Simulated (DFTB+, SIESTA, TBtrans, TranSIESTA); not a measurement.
# Green-function transport: 1,4-benzenediamine between two C chains

Aim: how much does the transmission of 1,4-benzenediamine between two C chains hang on the level of theory, and what does each level cost? The current runs along the third cell vector; the first and last atoms are layers of the leads.

Program: SIESTA 5.4.2, TranSIESTA 5.4.2, TBtrans 5.4.2, DFTB+ 25.1 with libNEGF and DFTB+ 25.1. Level of theory: PBE, numerical atomic orbitals (DZP), PseudoDojo norm-conserving files converted to PSML; other levels are named step by step, in the first sound run; inputs show where later runs differ. Results are calculated unless marked as measured.

**1. Starting point**

The cell holds 32 atoms: 22 C, 8 H and 2 N. Its edges and angles: a = 10.798 Å, b = 9.000 Å, c = 26.964 Å, α = 90.0°, β = 90.0°, γ = 90.0°. Regions: left electrode layer, 6 atoms (6 C); scattering region, 20 atoms (10 C, 8 H and 2 N); right electrode layer, 6 atoms (6 C). Vacuum lies along a and b. The structure's axis is c.

As a file:

```xyz
32
Lattice="10.7977 0.0000 0.0000 0.0000 9.0000 0.0000 0.0000 0.0000 26.9639" Properties=species:S:1:pos:R:3
C     5.3989    4.5000    0.6400
C     5.3989    4.5000    1.9200
C     5.3989    4.5000    3.2000
C     5.3989    4.5000    4.4800
C     5.3989    4.5000    5.7600
C     5.3989    4.5000    7.0400
C     5.3989    4.5000    8.3200
C     5.3989    4.5000    9.6000
H     4.5558    3.2610   10.4686
H     6.2419    3.2610   10.4686
N     5.3989    3.7314   10.7821
C     5.3989    4.0350   12.1480
H     7.5477    4.1511   12.3062
H     3.2500    4.1511   12.3062
C     6.5977    4.2903   12.8143
C     4.2000    4.2903   12.8143
C     6.5977    4.7097   14.1496
C     4.2000    4.7097   14.1496
H     7.5477    4.8489   14.6577
H     3.2500    4.8489   14.6577
C     5.3989    4.9650   14.8159
N     5.3989    5.2686   16.1818
H     6.2419    5.7390   16.4953
H     4.5558    5.7390   16.4953
C     5.3989    4.5000   17.3639
C     5.3989    4.5000   18.6439
C     5.3989    4.5000   19.9239
C     5.3989    4.5000   21.2039
C     5.3989    4.5000   22.4839
C     5.3989    4.5000   23.7639
C     5.3989    4.5000   25.0439
C     5.3989    4.5000   26.3239
```

**2. The electrode**

First the electrode alone: a periodic run of one principal layer, saved for the self-energies. Its Fermi level is the reference for all that follows.

ELEC.fdf

```
SystemLabel ELEC
NumberOfAtoms 6
NumberOfSpecies 3
%block ChemicalSpeciesLabel
  1 6 C
  2 1 H
  3 7 N
%endblock ChemicalSpeciesLabel
LatticeConstant 1.0 Ang
%block LatticeVectors
  10.797708 0.000000 0.000000
  0.000000 9.000000 0.000000
  0.000000 0.000000 7.680000
%endblock LatticeVectors
AtomicCoordinatesFormat Ang
%block AtomicCoordinatesAndAtomicSpecies
  5.398854 4.500000 0.640000 1
  5.398854 4.500000 1.920000 1
  5.398854 4.500000 3.200000 1
  5.398854 4.500000 4.480000 1
  5.398854 4.500000 5.760000 1
  5.398854 4.500000 7.040000 1
%endblock AtomicCoordinatesAndAtomicSpecies
XC.Functional GGA
XC.Authors PBE
PAO.BasisSize DZP
PAO.EnergyShift 0.01 Ry
PAO.SplitNorm 0.15
Mesh.Cutoff 300 Ry
ElectronicTemperature 300 K
Spin non-polarized
MaxSCFIterations 200
SCF.MustConverge true
SCF.DM.Tolerance 0.0001
SCF.H.Tolerance 0.001 eV
SCF.Mixer.Method Pulay
SCF.Mixer.Weight 0.1
SCF.Mixer.History 10
WriteMullikenPop 1
%block kgrid.MonkhorstPack
  1 0 0 0.0
  0 1 0 0.0
  0 0 40 0.0
%endblock kgrid.MonkhorstPack
Diag.ParallelOverK true
TS.HS.Save true
```

Started as:

```
> OMP_NUM_THREADS=1 siesta ELEC.fdf > dzp.lead.out
```

Output:

```text
[set-up: chosen lines alone; mixer, timer, moment and ruler lines and repeats of a warning are left out throughout]
                           *  WELCOME TO SIESTA  *
reinit: Reading from file ELEC.fdf
reinit: System Label: ELEC
%block PAO.Basis                 # Define Basis set
# WARNING: This information might be incomplete!
C                     2                    # Species label, number of l-shells
 n=2   0   2                         # n, l, Nzeta
   4.484      3.048
   1.000      1.000
 n=2   1   2 P   1                   # n, l, Nzeta, Polarization, NzetaPol
   5.436      3.692
   1.000      1.000
H                     1                    # Species label, number of l-shells
 n=1   0   2 P   1                   # n, l, Nzeta, Polarization, NzetaPol
   5.233      3.529
   1.000      1.000
N                     2                    # Species label, number of l-shells
 n=2   0   2                         # n, l, Nzeta
   3.944      2.617
   1.000      1.000
 n=2   1   2 P   1                   # n, l, Nzeta, Polarization, NzetaPol
   4.781      3.167
   1.000      1.000
%endblock PAO.Basis
siesta: System type = chain
initatomlists: Number of atoms, orbitals, and projectors:      6    78    48
redata: Spin configuration                          = none
redata: Mesh Cutoff                                 =   300.0000 Ry
redata: Max. number of SCF Iter                     =      200
Total number of electrons:    24.000000
siesta: k-grid: Number of k-points = 21
Attempting to read DM from file... Failed...
InitMesh: MESH = 120 x 96 x 90 = 1036800
InitMesh: Mesh cutoff (required, used) =   300.000   314.456 Ry
[...]
iscf     Eharris(eV)        E_KS(eV)     FreeEng(eV)     dDmax    Ef(eV) dHmax(eV)
   scf:    1     -981.217988     -973.692952     -973.696638  1.930650 -6.345013  3.820297
   scf:    2     -973.998097     -973.847581     -973.851266  0.010754 -6.102774  3.246947
   scf:    3     -974.535140     -974.262913     -974.266593  0.067556 -4.767556  0.082176
   scf:    4     -974.116183     -974.200670     -974.204353  0.031273 -5.421449  1.284390
   scf:    5     -974.304740     -974.263340     -974.267021  0.028377 -4.843935  0.020228
mix: Pulay -- inversion failed, > SVD [rank/size] 2 / 4
   scf:    6     -974.263361     -974.263353     -974.267034  0.000473 -4.834341  0.000447
   scf:    7     -974.263353     -974.263353     -974.267034  0.000014 -4.834385  0.000463
SCF Convergence by DM+H criterion
max |DM_out - DM_in|         :     0.0000137786
max |H_out - H_in|      (eV) :     0.0004628137
SCF cycle converged after 7 iterations
[...]
siesta: E_KS(eV) =             -974.2634
[...]
Max    0.000000    constrained
[...]
siesta: Final energy (eV):
siesta:  Band Struct. =    -314.584667
siesta:       Kinetic =     656.701040
siesta:       Hartree =    1385.966018
siesta:         Edftu =       0.000000
siesta:       Eso     =       0.000000
siesta:    Ext. field =       0.000000
siesta:         Exch. =    -314.770930
siesta:         Corr. =     -28.551385
siesta:     Bulk bias =       0.000000
siesta:   Exch.-corr. =    -343.322314
siesta:  Ion-electron =   -3369.659640
siesta:       Ion-ion =     696.051543
siesta:       Ekinion =       0.000000
siesta: D3 dispersion =       0.000000
siesta:         Total =    -974.263353
siesta:         Fermi =      -4.834385
[...]
WARNING: BASIS_ENTHALPY and BASIS_HARRIS_ENTHALPY files are deprecated. They will be removed in future releases.
[...]
Mulliken Atomic Populations:
Atom #   charge [q] valence [e]  Species
     1    -0.000000    4.000000  C
     2     0.000000    4.000000  C
     3    -0.000000    4.000000  C
     4     0.000000    4.000000  C
     5    -0.000000    4.000000  C
     6     0.000000    4.000000  C
--------------------
 Total     0.000000
[...]
InitMesh               1       0.023       0.023     0.23
[...]
Job completed
Job completed
```

Elapsed: 11 s, on 1 MPI rank of Intel Xeon Platinum 8559C (Emerald Rapids), shared host; peak memory 0.31 GiB.

Numbers from this step:

- free energy: -974.2670 eV
- Fermi energy: -4.834 eV
- orbitals: 78
- largest coupling past the next principal layer: 0 eV

SIESTA lists orbital radii in bohr. The longest on the lead's atoms, 5.44 bohr, is 2.88 Å, so two such orbitals overlap up to 5.75 Å; the nearest atoms of layers two apart are 8.96 Å apart. The projectors of the pseudopotentials let the Hamiltonian reach a little farther than the overlap.

A principal layer may touch only the next one. The stored Hamiltonian has no element past the next layer.

[end of part 1 of 5]

[Logs are printed without paths, hosts, clocks, repeated set-up lines and the standing remarks that a program may print on its own settings, such as how far it seeks lower states.]

[Hosts, paths, dates, database ids (printed as entryN), source tags and the programs' standing remarks are cut or masked in the printed files.]

[The hand estimate by Mott's formula is printed only where it lies within 25 % of the full integral.]
